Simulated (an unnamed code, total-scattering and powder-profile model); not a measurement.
# What does this PDF say?

The sample is crystalline Cu3HgS4. G(r) = 4πr[ρ(r) − ρ₀] is calculated in real space: each pair gives a Gaussian of variance (Ui + Uj)(1 − δ₂/r² + Qbroad²r²) and weight bi bj/⟨b⟩², damped by exp(−(Qdamp r)²/2) and cut at Qmax. Settings: neutron weights, Uiso Hg 0.0086, Cu 0.0109, S 0.0159 Å², Qmax 40 Å⁻¹, Qdamp 0.006 Å⁻¹, Qbroad 0.017 Å⁻¹, δ₂ 0 Å², r up to 12.0 Å.

r (Å), G (Å⁻²) and a bar:
```
     1.00      -0.64 #########
     1.20      -0.77 ########
     1.40      -0.90 ########
     1.60      -1.02 ########
     1.80      -1.12 #######
     2.00      -0.80 ########
     2.20       0.50 ###########
     2.40       0.73 ###########
     2.60      -0.42 #########
     2.80      -1.53 #######
     3.00      -1.90 ######
     3.20      -1.99 ######
     3.40      -1.81 ######
     3.60       1.24 #############
     3.80       7.92 ###########################
     4.00       2.38 ###############
     4.20      -0.65 ########
     4.40       0.97 ############
     4.60       0.35 ###########
     4.80      -2.11 #####
     5.00      -3.02 ###
     5.20      -1.72 ######
     5.40       0.84 ############
     5.60      -0.77 ########
     5.80      -0.63 #########
     6.00      -1.65 ######
     6.20      -2.89 ####
     6.40       0.47 ###########
     6.60       8.33 ############################
     6.80       2.73 ################
     7.00      -0.92 ########
     7.20      -2.17 #####
     7.40      -2.53 ####
     7.60       1.55 #############
     7.80       0.57 ###########
     8.00      -0.30 #########
     8.20      -1.68 ######
     8.40       1.35 #############
     8.60       3.71 ##################
     8.80      -1.67 ######
     9.00      -4.00 #
     9.20      -3.27 ###
     9.40      -1.15 #######
     9.60      -1.80 ######
     9.80      -1.15 #######
    10.00       8.12 ###########################
    10.20       9.41 ##############################
    10.40       0.32 ###########
    10.60      -3.09 ###
    10.80      -3.48 ##
    11.00      -4.63 
    11.20      -3.21 ###
    11.40       4.14 ###################
    11.60       1.95 ##############
    11.80      -2.32 #####
    12.00       1.50 #############
```

**Question.** Assign the peaks at low r and give the coordination.

| maximum (Å) | G (Å⁻²) | heaviest pairs near it |
| --- | --- | --- |
| 2.32 | 0.9 | Cu–S 2.279 Å, 4 per Cu on average |
| 3.81 | 8.0 | Hg–Cu 3.815 Å, 12 per Hg on average; Cu–Cu 3.815 Å, 8 per Cu on average |

Weights bi bj/⟨b⟩² an atom pair: Hg–Hg 4.62, Hg–Cu 2.81, Hg–S 1.04, Cu–Cu 1.71, Cu–S 0.63, S–S 0.23.

Further pairs under 3.3 Å, not among the heaviest above: Hg–S 2.533 Å, 4 per Hg.

Below the shortest distance G follows −4πρ₀r with ρ₀ = 0.0509 Å⁻³, a slope of -0.640 Å⁻³. The cut at Qmax adds ripples of period 2π/Qmax = 0.16 Å.

The structure:

Space group P-43m (no. 215), a = 5.3959 Å.

```csv
site,atom,x,y,z
1a,Hg,0,0,0
3c,Cu,1/2,0,1/2
4e,S,0.2710,0.2710,0.2710
```

A made-up structure: cell and coordinates come from a PBE relaxation of a made-up starting structure.

Run time: 37 s on 4 threads of Arm Neoverse V1, shared host (unnamed code, cell relaxation, PBE, spin-polarised, Cu3HgS4, 8 atoms, k-mesh 5×5×5, cutoff 420 eV).

[Logs are printed without paths, hosts, clocks, repeated set-up lines and the standing remarks that a program may print on its own settings, such as how far it seeks lower states.]

[A formula made up here can match a known compound.]
